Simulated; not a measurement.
```
! title: Simulated STM of Pb(311)
! method: plane-wave DFT, r2SCAN, built-in PAW; Tersoff-Hamann images (and 1 further level or step)
! program: unnamed code
! settings of one run: cutoff 500 eV, 18×10×1 k-mesh, Fermi-Dirac occupations, smearing width 0.05 eV, surface Pb(311), biases (-0.05, -0.4, -1.2, 0.05, 0.4, 1.2) V, heights (3.5) Å, PAW set soft 2
! cost: 4 runs, 11 min in all on 4 threads of Arm Neoverse V2, shared host (the runs of this entry)
! notes: The program’s warnings: published levels not confirmed and xc potential rough in thin density. Windows of 0.1 eV or less hold few states of the mesh, so their images are sensitive to sampling. The in-plane cell was held at the value typed in, not relaxed. Spin-orbit coupling is left out, which matters for the bands of elements this heavy.
! work function: 3.91 eV
! filled states, sample bias -0.05 V, setpoint the mean density at 3.5 Å: corrugation 0.83 Å, highest over Pb
! filled states, sample bias -0.4 V, setpoint the mean density at 3.5 Å: corrugation 1.00 Å, highest over Pb
! filled states, sample bias -1.2 V, setpoint the mean density at 3.5 Å: corrugation 0.77 Å, highest over Pb
! empty states, sample bias +0.05 V, setpoint the mean density at 3.5 Å: corrugation 0.54 Å, highest over Pb
! empty states, sample bias +0.4 V, setpoint the mean density at 3.5 Å: corrugation 0.75 Å, highest over Pb
! empty states, sample bias +1.2 V, setpoint the mean density at 3.5 Å: corrugation 0.78 Å, highest over Pb
CELL_PARAMETERS angstrom
3.50018 0.00000 0.00000
-1.75009 5.80439 0.00000
0.00000 0.00000 25.95489
ATOMIC_POSITIONS crystal
Pb 0.81818 0.63636 0.32749
Pb 0.09091 0.18182 0.38499
Pb 0.35350 0.71294 0.43553
Pb 0.62046 0.25072 0.50085
Pb 0.89248 0.79040 0.55732
Pb 0.14965 0.31851 0.61902
Pb 0.42823 0.86464 0.66409
```

[Logs are printed without paths, hosts, clocks, repeated set-up lines and the standing remarks that a program may print on its own settings, such as how far it seeks lower states.]

[Hosts, paths, dates, database ids (printed as entryN), source tags and the programs' standing remarks are cut or masked in the printed files.]
